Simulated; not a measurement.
## Quasiparticle gap of WSeTe/WSeTe (multilayer of trigonal-prismatic sheets)

How far does one-shot GW move the PBEsol gap of WSeTe/WSeTe (multilayer of trigonal-prismatic sheets)?

Method: PBEsol, then G0W0 on it, plane waves, PAW.

This is a report of a sequence of runs, with most program output left out.

## (1) Set-up

The cell holds 6 atoms: 2 W, 2 Se and 2 Te. Cell: a = 3.435 Å, b = 3.435 Å, c = 47.500 Å, α = 90.0°, β = 90.0°, γ = 120.0°. Regions: layer 1 (WSeTe), 3 atoms (1 W, 1 Se and 1 Te); layer 2 (WSeTe), 3 atoms (1 W, 1 Se and 1 Te). Vacuum lies along c.

The start is a generated structure, not a measured one. At the settings of the band run the largest force is still 0.12 eV/Å. Spin-orbit coupling is left out unless a step names it. The Coulomb interaction is cut off across the vacuum.

The logs state that the PAW files were generated under PBE.

## (2) Relaxing the structure

The structure is relaxed first.

This step: DFT, PBEsol-D3(BJ), plane waves, PAW; PAW set soft_1.

Input file input.yaml:

```yaml
crystal:
  lattice:
    - [3.435, 0.0, 0.0]
    - [-1.7175, 2.974797262, 0.0]
    - [0.0, 0.0, 47.5]
  atoms:
    - { symbol: W, position: [0.3333333333, 0.6666666667, 0.4296842105] }
    - { symbol: Se, position: [0.6666666667, 0.3333333333, 0.4663157894] }
    - { symbol: Te, position: [0.6666666667, 0.3333333333, 0.3930526316] }
    - { symbol: W, position: [0.6666666667, 0.3333333333, 0.5703157895] }
    - { symbol: Se, position: [0.3333333333, 0.6666666667, 0.6069473684] }
    - { symbol: Te, position: [0.3333333333, 0.6666666667, 0.5336842106] }
  periodic: [true, true, false]
kpoints:
  mp_grid: { grid: [9, 9, 1] }
hamiltonian:
  xc: pbesol
  dispersion: d3bj
  pseudopotentials: { kind: paw, paw: { folder: soft_1 }, xc_functional: pbe }
scf:
  occupations: { method: fermi_dirac, width: 0.02 }
relax:
  f_tol: 0.01
  max_steps: 100
  cell: {}
```

Run with:

```console
> dft run input.yaml --threads 4 --pin off --max-ram 17510MiB --backend cpu --events-out ev --progress --plain --runs-dir out
```

Run time: 81 s. Hardware: 4 threads of Arm Neoverse V1, shared host; peak memory 1.1 GiB.

The steps of the relaxation:

| step | energy less that of the first step (eV) | largest force component (eV/Å) | volume (Å³) |
| --- | --- | --- | --- |
| 1 | 0.0000 | 3.0953 | 485.38 |
| 2 | 0.0470 | 3.7767 | 472.52 |
| 3 | -0.4862 | 0.5096 | 471.70 |
| 4 | -0.5293 | 0.1738 | 467.89 |
| 5 | -0.5305 | 0.4254 | 452.45 |
| 6 | -0.5566 | 0.0107 | 457.85 |
| 7 | -0.5567 | 0.0011 | 458.40 |
| 8* | -0.5548 | 0.0014 | 458.40 |

Relaxation steps marked * repeat the geometry before them on a plane-wave basis chosen anew for their cell, so energy and pressure can jump there. Relaxation step 2 was tried and not accepted.

The run keeps the 6 symmetry operations that it works with, so distortions that break them were not tested.

| cell as run | before | after | change |
| --- | --- | --- | --- |
| a (Å) | 3.435 | 3.338 | -2.8 % |
| b (Å) | 3.435 | 3.338 | -2.8 % |

The atoms that moved most (Å, along periodic axes as changes of fractional coordinates times the final cell, across vacuum about the mean position):

| atom | dx | dy | dz | length |
| --- | --- | --- | --- | --- |
| W1 | 0.000 | 0.000 | 0.197 | 0.197 |
| Te6 | 0.000 | 0.000 | -0.172 | 0.172 |
| Se5 | 0.000 | 0.000 | -0.141 | 0.141 |
| Se2 | 0.000 | 0.000 | 0.088 | 0.088 |
| Te3 | 0.000 | 0.000 | 0.059 | 0.059 |
| W4 | 0.000 | 0.000 | -0.030 | 0.030 |

Final coordinates:

```xyz
6
Lattice="3.3382 0.0000 0.0000 -1.6691 2.8909 0.0000 0.0000 0.0000 47.5000" Properties=species:S:1:pos:R:3
W     0.0000    1.9273   20.6069
Se    1.6691    0.9636   22.2380
Te    1.6691    0.9636   18.7286
W     1.6691    0.9636   27.0596
Se    0.0000    1.9273   28.6892
Te    0.0000    1.9273   25.1777
```

## (3) The PBEsol band structure

Levels along a band path and on the mesh show where this functional puts the band edges.

This step: DFT, PBEsol, plane waves, PAW; PAW set soft_1.

The cell differs from the one that the last finished run ended in (c 47.500 → 43.100 Å).

Input file input.yaml:

```yaml
crystal:
  lattice:
    - [3.3381685481, 0.0, 0.0]
    - [-1.6690842741, 2.8909387648, 0.0]
    - [0.0, 0.0, 43.1]
  atoms:
    - { symbol: W, position: [0.3333333333, 0.6666666667, 0.4280270667] }
    - { symbol: Se, position: [0.6666666667, 0.3333333333, 0.4658716823] }
    - { symbol: Te, position: [0.6666666667, 0.3333333333, 0.3844473723] }
    - { symbol: W, position: [0.6666666667, 0.3333333333, 0.5777427497] }
    - { symbol: Se, position: [0.3333333333, 0.6666666667, 0.6155526277] }
    - { symbol: Te, position: [0.3333333333, 0.6666666667, 0.5340792622] }
  periodic: [true, true, false]
kpoints:
  mp_grid: { grid: [6, 6, 1] }
  band_path:
    path:
      - [0, 0, 0]
      - [0.5, 0, 0]
      - [0.3333333333333, 0.3333333333333, 0]
      - [0, 0, 0]
    npoints: 10
hamiltonian:
  xc: pbesol
  pseudopotentials: { kind: paw, paw: { folder: soft_1 }, xc_functional: pbe }
scf:
  occupations: { method: fermi_dirac, width: 0.02 }
  n_extra_bands: 6
output:
  eigenvalues: true
  forces: true
  stress: true
  write_density: true
  write_potential: true
  elf: true
  volumetric_format: npy
```

Wall time 18 s (4 threads); peak memory 1.1 GiB.

Numbers from this step:

| Property | Result |
| --- | --- |
| filled bands | 46 |
| gap | 0.8185 eV |
| valence top at | Γ |
| conduction bottom at | k = (0.200, 0.200, 0.000) |
| least direct gap | 1.161 eV |
| cell height | 43.1 Å |
| thickness between outer atoms | 9.961 Å |
| ionisation potential (top face) | 5.264 eV |
| electron affinity (top face) | 4.446 eV |

Over mesh and path the gap is 0.819 eV, from k = Γ to k = (0.200, 0.200, 0.000). The least direct gap found is 1.161 eV, at k = (0.333, 0.333, 0.000). On the 6×6×1 mesh alone the same run gives 0.875 eV, so that mesh misses an edge of PBEsol: 0.875 − 0.819 = +0.056 eV. The program's warnings for this run: xc potential rough in thin density.

Electronic bands along the path, in eV, zero at the top of the highest nominally filled band:

| point | band 43 | band 44 | band 45 | band 46 | band 47 | band 48 | band 49 | band 50 |
| --- | --- | --- | --- | --- | --- | --- | --- | --- |
| Γ | -0.73 | -0.73 | -0.63 | 0.00 | 2.45 | 2.45 | 3.08 | 3.08 |
| halfway | -1.51 | -1.31 | -0.97 | -0.89 | 1.21 | 1.81 | 1.96 | 2.53 |
| M | -1.59 | -1.00 | -1.00 | -0.40 | 1.74 | 1.85 | 2.39 | 2.48 |
| halfway | -2.51 | -2.05 | -0.86 | -0.28 | 1.53 | 2.01 | 2.14 | 2.40 |
| K | -2.64 | -2.12 | -0.61 | -0.08 | 1.08 | 1.57 | 1.62 | 2.50 |
| halfway | -1.79 | -1.31 | -1.05 | -0.48 | 0.87 | 1.47 | 1.82 | 2.23 |
| Γ | -0.73 | -0.73 | -0.63 | 0.00 | 2.45 | 2.45 | 3.08 | 3.08 |

Electrostatic potential energy in the ca plane at fractional y = 0.333, with atoms of Se and Te and W within 0.2 Å of it. With pseudopotentials it is smooth inside the atoms' cores, unlike the true potential.

Ten even steps from '0' (-40 eV) to '9' (-1 eV), each cell a mean:
```
99999999999999999741137888875457999988887522
99999999999999998514514888854764799999985000
99999999999999998329942799847995699999983000
99999999999999998417822789845884799999984000
99999999999999999621115888864445899998886200
99999999999999999875468877787678999987788755
99999999999999999988888755688999999864578888
99999999999999999999888754689999999864478999
99999999999999999987788766788889999876678877
```
Columns run along c (16.0 Å, from fractional 0.22 to 0.59 of the cell; values clipped at the 3rd and 97th percentile), rows up along a (3.3 Å). Atoms in or near the plane, at fractional coordinates: Se at (0.47, 0.67), Te at (0.38, 0.67), W at (0.58, 0.67).

Valence density in the ca plane at fractional y = 0.333, with atoms of Se and Te and W within 0.2 Å of it. It is the smooth field of the valence electrons, not physical close to the nuclei.

Ten steps, logarithmic in the rise over the least value, from '0' (0 e/Å³) to '9' (38 e/Å³), each cell a mean:
```
00000000000000000122321111112221000001111233
00000000000000000146642111124653100000112455
00000000000000001257762110126984100000012555
00000000000000001247752111125873100000012455
00000000000000000124431111123432100001111344
00000000000000000011211111111111000011111122
00000000000000000001111112111000000111111111
00000000000000000000011122110000000112111111
00000000000000000011111111111110000011111111
```
Columns run along c (16.0 Å, from fractional 0.22 to 0.59 of the cell), rows up along a (3.3 Å). Atoms in or near the plane, at fractional coordinates: Se at (0.47, 0.67), Te at (0.38, 0.67), W at (0.58, 0.67).

## (4) One-shot GW

G0W0 replaces the xc potential by a self-energy built once from the orbitals of the start. Levels are corrected in the window of bands that the input names, at points of the mesh.

This step: G0W0 on PBEsol, plane waves, PAW; PAW set soft_1.

input.yaml, the sections that differ from step 3:

```yaml
kpoints:
  mp_grid: { grid: [6, 6, 1] }
scf:
  occupations: { method: fixed }
  convergence: { dr2_threshold: 1.0e-10 }
gw:
  n_empty_bands: 494
  ecut_chi: 65.0
  qp_bands: [v2, c2]
  qp_kpoints: band_edges
  screening: { model: contour_deformation }
# crystal, hamiltonian: as in step 3
# output: removed
```

The job ended after 13 min (4 threads; peak memory 5.9 GiB; 49 min of CPU time).

Numbers from this step:

```
bands summed                                    : 540
plane waves in the screening matrix             : 489
q-points in the mesh                            : 36
G0W0 gap over the corrected points              : 1.249 eV
k of the valence top                            : 0, 0, 0
k of the conduction bottom                      : 0.1667, 0.1667, 0
starting gap on the mesh                        : 0.8746 eV
Z at the valence top                            : 0.7453
Z at the conduction bottom                      : 0.7498
least direct G0W0 gap over the corrected points : 1.686 eV
```

Over all 7 irreducible mesh points the G0W0 gap is 1.249 eV, from k = Γ to k = (0.167, 0.167, 0.000). The PBEsol gap of this run on the mesh is 0.875 eV. The two states that bound the G0W0 gap lie that far apart at the start, so the correction of the gap is 1.249 − 0.875 = +0.374 eV. The program's warnings for this run: metallic iterate.

Labels follow the order of the start: v1 is the top filled band, c1 the lowest empty one; levels that stay degenerate share a row, the window can cut a multiplet, doubted levels are not marked in this list, bands outside the window were not corrected, and the list may be a part of the corrected levels. Levels before and after the correction, in eV, zero at the valence-band top of each column:

|  | conduction bottom | valence top |
| --- | --- | --- |
| Kohn-Sham | 0.87 | 0.00 |
| G0W0 | 1.25 | 0.00 |

|  | level | occupation | energy (eV) |
| --- | --- | --- | --- |
| Kohn-Sham | Γ v2 | 2 | -0.631 |
| Kohn-Sham | Γ v1 | 2 | 0.000 |
| Kohn-Sham | Γ c1-c2 | 0 | 2.446 |
| Kohn-Sham | (0.167 0.167 0) v2 | 2 | -1.045 |
| Kohn-Sham | (0.167 0.167 0) v1 | 2 | -0.485 |
| Kohn-Sham | (0.167 0.167 0) c1 | 0 | 0.875 |
| Kohn-Sham | (0.167 0.167 0) c2 | 0 | 1.472 |
| G0W0 | Γ v2 | 2 | -0.809 |
| G0W0 | Γ v1 | 2 | 0.000 |
| G0W0 | Γ c1-c2 | 0 | 2.903 |
| G0W0 | (0.167 0.167 0) v2 | 2 | -1.112 |
| G0W0 | (0.167 0.167 0) v1 | 2 | -0.554 |
| G0W0 | (0.167 0.167 0) c1 | 0 | 1.249 |
| G0W0 | (0.167 0.167 0) c2 | 0 | 1.913 |

The parts of the quasiparticle energy for the two states that bound the G0W0 gap, in eV on the run's own scale (QP = start + Σx + Σc − Vxc, with Σc at the quasiparticle energy):

| edge | k | band | start | Σx | Σc | Vxc | Z | QP |
| --- | --- | --- | --- | --- | --- | --- | --- | --- |
| valence top | Γ | 46 | −4.662 | −18.645 | 0.620 | −18.137 | 0.745 | −4.550 |
| conduction bottom | (0.167, 0.167, 0.000) | 47 | −3.787 | −13.210 | −3.243 | −16.939 | 0.750 | −3.301 |

## (5) Spin-orbit coupling

This run has two-component orbitals with spin-orbit coupling.

This step: DFT, PBEsol with spin-orbit coupling, plane waves, PAW; PAW set soft_1.

Changes to input.yaml since step 4:

```diff
@@ -15,13 +15,25 @@
   mp_grid: { grid: [6, 6, 1] }
+  band_path:
+    path:
+      - [0.0, 0.0, 0.0]
+      - [0.5, 0.0, 0.0]
+      - [0.3333333333, 0.3333333333, 0.0]
+      - [0.2, 0.2, 0.0]
+    npoints: 1
 hamiltonian:
   xc: pbesol
-  pseudopotentials: { kind: paw, paw: { folder: soft_1 }, xc_functional: pbe }
+  pseudopotentials: { kind: paw_fr, paw: { folder: soft_1 }, xc_functional: pbe }
 scf:
-  occupations: { method: fixed }
-  convergence: { dr2_threshold: 1.0e-10 }
-gw:
-  n_empty_bands: 494
-  ecut_chi: 65.0
-  qp_bands: [v2, c2]
-  qp_kpoints: band_edges
-  screening: { model: contour_deformation }
+  occupations: { method: fermi_dirac, width: 0.02 }
+  n_extra_bands: 12
+magnetization:
+  noncollinear: true
+  spin_orbit: true
+output:
+  eigenvalues: true
+  forces: true
+  stress: true
+  write_density: true
+  write_potential: true
+  elf: true
+  volumetric_format: npy
```

The job ended after 67 s (4 threads; peak memory 3.2 GiB).

Numbers from this step:

| Property | Result |
| --- | --- |
| gap | 0.6232 eV |
| valence top at | K |
| conduction bottom at | k = (0.200, 0.200, 0.000) |
| least direct gap | 0.8814 eV |
| cell height | 43.1 Å |
| thickness between outer atoms | 9.961 Å |
| ionisation potential (top face) | 5.135 eV |
| electron affinity (top face) | 4.512 eV |

Over mesh and listed points the gap is 0.623 eV, from k = (0.333, 0.333, 0.000) to k = (0.200, 0.200, 0.000). The least direct gap found is 0.881 eV, at k = (0.333, 0.333, 0.000). PBEsol+SOC against PBEsol: 0.623 − 0.819 = −0.196 eV. Mesh, set of files and cutoff are the same, but the valence top lies at another k point, so this need not be the shift of one pair of states. The spin-orbit run sees mesh and listed points alone, so its gap is an upper bound: the coupling can move an edge off these points, the more so as this crystal has no centre of inversion, and the change over the zone, its sign included where it is small, is not known. The program's warnings for this run: xc potential rough in thin density.

## (6) The runs together

Each gap is the least one over the points named; times are wall times on shared hosts, not benchmarks. A G0W0 time includes the run's own self-consistent start. Runs with listed points see these and the mesh alone, so an edge that moves elsewhere is missed. Rows marked * are further runs, not shown as steps, whose inputs differ from the G0W0 step on the same start in the columns given; solver thresholds can differ too.

| level | mesh | files, cutoff | bands summed, screening | points | gap (eV) | valence top | conduction bottom | least direct gap (eV) | time |
| --- | --- | --- | --- | --- | --- | --- | --- | --- | --- |
| PBEsol | 6×6×1 | soft_1 PAW, 420 eV | - | mesh and path | 0.819 | Γ | (0.200, 0.200, 0.000) | 1.161 | 18 s |
| PBEsol+SOC | 6×6×1 | soft_1 PAW, 420 eV | - | mesh and listed points | 0.623 | (0.333, 0.333, 0.000) | (0.200, 0.200, 0.000) | 0.881 | 67 s |
| G0W0@PBEsol* | 6×6×1 | soft_1 PAW, 420 eV | 250, 36 eV | all 7 irreducible mesh points | 1.201 | Γ | (0.167, 0.167, 0.000) | 1.714 | 2.5 min |
| G0W0@PBEsol | 6×6×1 | soft_1 PAW, 420 eV | 540, 65 eV | all 7 irreducible mesh points | 1.249 | Γ | (0.167, 0.167, 0.000) | 1.686 | 13 min |

## (7) Results

| Quantity | Value |
| --- | --- |
| PBEsol gap over mesh and path | 0.819 eV, from k = Γ to k = (0.200, 0.200, 0.000) |
| G0W0@PBEsol gap over all 7 irreducible mesh points | 1.249 eV, from k = Γ to k = (0.167, 0.167, 0.000) |
| PBEsol+SOC gap over mesh and listed points | 0.623 eV |
| GW settings | 6×6×1 mesh, 494 empty bands, screening to 65 eV, PAW set soft_1 files |
| known limits | finite bands, screening cutoff and k mesh; no spin-orbit coupling in G0W0; screening cutoff under 40 eV in some runs |

What this shows: Over all 7 irreducible mesh points the G0W0 gap is 1.249 eV, from k = Γ to k = (0.167, 0.167, 0.000). The PBEsol gap of this run on the mesh is 0.875 eV. The two states that bound the G0W0 gap lie that far apart at the start, so the correction of the gap is 1.249 − 0.875 = +0.374 eV. The valence state moves by −4.550 − (−4.662) = +0.112 eV and the conduction state by −3.301 − (−3.787) = +0.486 eV, on the run's own scale; with 250 bands the edge states move by +0.454 and +0.781 eV, so the split between the edges depends on the bands and cutoff. Over mesh and path, PBEsol puts the conduction bottom at k = (0.200, 0.200, 0.000), where no G0W0 correction was computed. The G0W0 gap over the whole zone is therefore not known from this run; at its settings it can only be equal to or under the 1.249 eV found, and no correction is carried over from another point. For the start itself the gap is 0.819 eV over mesh and path and 0.875 eV on the mesh of the G0W0 run. From 250 bands and 36 eV to 540 bands and 65 eV the gap moves by 1.249 − 1.201 = +0.048 eV; bands and screening cutoff rise together, so their parts are not told apart. Two runs can't test a law of convergence, so the limit is not known. PBEsol+SOC against PBEsol: 0.623 − 0.819 = −0.196 eV. Mesh, set of files and cutoff are the same, but the valence top lies at another k point, so this need not be the shift of one pair of states. The spin-orbit run sees mesh and listed points alone, so its gap is an upper bound: the coupling can move an edge off these points, the more so as this crystal has no centre of inversion, and the change over the zone, its sign included where it is small, is not known. What spin-orbit coupling does to the G0W0 levels was not computed, so no sum with the G0W0 gap is formed. For the G0W0 step: the program's warnings for this run: metallic iterate. For the further run with 250 bands on the 6×6×1 mesh, the program warns: metallic iterate. The G0W0 runs are scalar-relativistic. No pair of G0W0 runs that differ in the mesh alone is shown (6×6×1 is a supercell whose nearest images lie 20 Å apart), so the error from the mesh is not known here. G0W0 is shown with one set of atomic data (soft_1 PAW), so the error from the files is not known here. A screening cutoff under 40 eV is crude: G0W0@PBEsol with 250 bands at 36 eV.

[Paths, hosts, dates, memory and timing lines, banners, echoed tables and standing remarks are left out of the program output.]

[Logs are printed without paths, hosts, clocks, repeated set-up lines and the standing remarks that a program may print on its own settings, such as how far it seeks lower states.]

[Runs of the session that timed out or met a known fault of the program may be left out.]

[Cells called generated may have been cut or substituted from an entry of the Crystallography Open Database or the Materials Project.]

[Hosts, paths, dates, database ids (printed as entryN), source tags and the programs' standing remarks are cut or masked in the printed files.]
